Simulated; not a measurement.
# 1T-HfO2 under 2H-MoS2, AA': gap against applied field, fitted and tested on a withheld row

System: 1T-HfO2 under 2H-MoS2, AA', 2 O, 1 Hf, 2 S and 1 Mo in the cell. Cell as run: a = 3.206, b = 3.206, c = 25.919 Å, angles 90.0, 90.0, 120.0°, 6 atoms. From the study “Stack of 1T-HfO2 under 2H-MoS2, upper layer turned by 180° in a perpendicular field”.

Method: plane-wave DFT, PBE-D4, built-in PAW; response to a field along the normal, atoms held. Semilocal functionals give gaps that are too small, and excitons are not included. The field series itself is without spin-orbit coupling.

The smaller of the gaps on the path and on the k-mesh, counted as 0 under 0.03 eV.

The table, with one value held back:

| applied field (V/Å) | gap (eV) |
| --- | --- |
| -0.2 | 1.3795 |
| -0.1 | ? |
| 0 | 1.3856 |
| 0.1 | 1.3880 |
| 0.2 | 1.3900 |
| 0.35 | 1.3923 |

What gap should the row at applied field = -0.1 V/Å hold? Fit a suitable law to the other rows.

**Law.** A field shifts band edges to first order where they sit on different layers and to second order through mixing, so the gap is fitted as a parabola in the field. In symbols, E_g = c0 + c1 F + c2 F², with gap in eV.

**Fit.** Least squares on 5 rows gives c0 = 1.38558, c1 = 0.026289 and c2 = -0.020314.

| applied field (V/Å) | computed | fit | computed − fit |
| --- | --- | --- | --- |
| -0.2 | 1.3795 | 1.37951 | -0.00001 |
| 0 | 1.3856 | 1.38558 | 0.00002 |
| 0.1 | 1.3880 | 1.38801 | -0.00001 |
| 0.2 | 1.3900 | 1.39003 | -0.00003 |
| 0.35 | 1.3923 | 1.39229 | 0.00001 |

The linear term is 0.0263 eV per V/Å and the quadratic one -0.0203 eV per (V/Å)².

**Prediction.** At applied field = -0.1 V/Å the law predicts 1.38275 eV. The computed value is 1.3828 eV, within one unit of its last digit of the prediction. The row lies between fitted rows, so this is an interpolation. The miss is of the size of the rounding of the printed values.

Wall times in the study that this comes from, which may hold more runs than are used here (PBE-D4, HfMoS2O2, 6 atoms, k-mesh 18×18×1, cutoff 420 eV), all on 4 threads of Arm Neoverse V1, shared host:

| run | runs | wall time |
| --- | --- | --- |
| SCF, bands and DOS | 2 | 29 to 31 s each |
| SCF and bands | 4 | 20 to 22 s each |

[Hosts, paths, dates, database ids (printed as entryN), source tags and the programs' standing remarks are cut or masked in the printed files.]

[Maps of the electrostatic potential energy from the program leave out the sawtooth potential of an applied field or a dipole correction, so their vacuum need not be flat; planar profiles and work functions include it.]
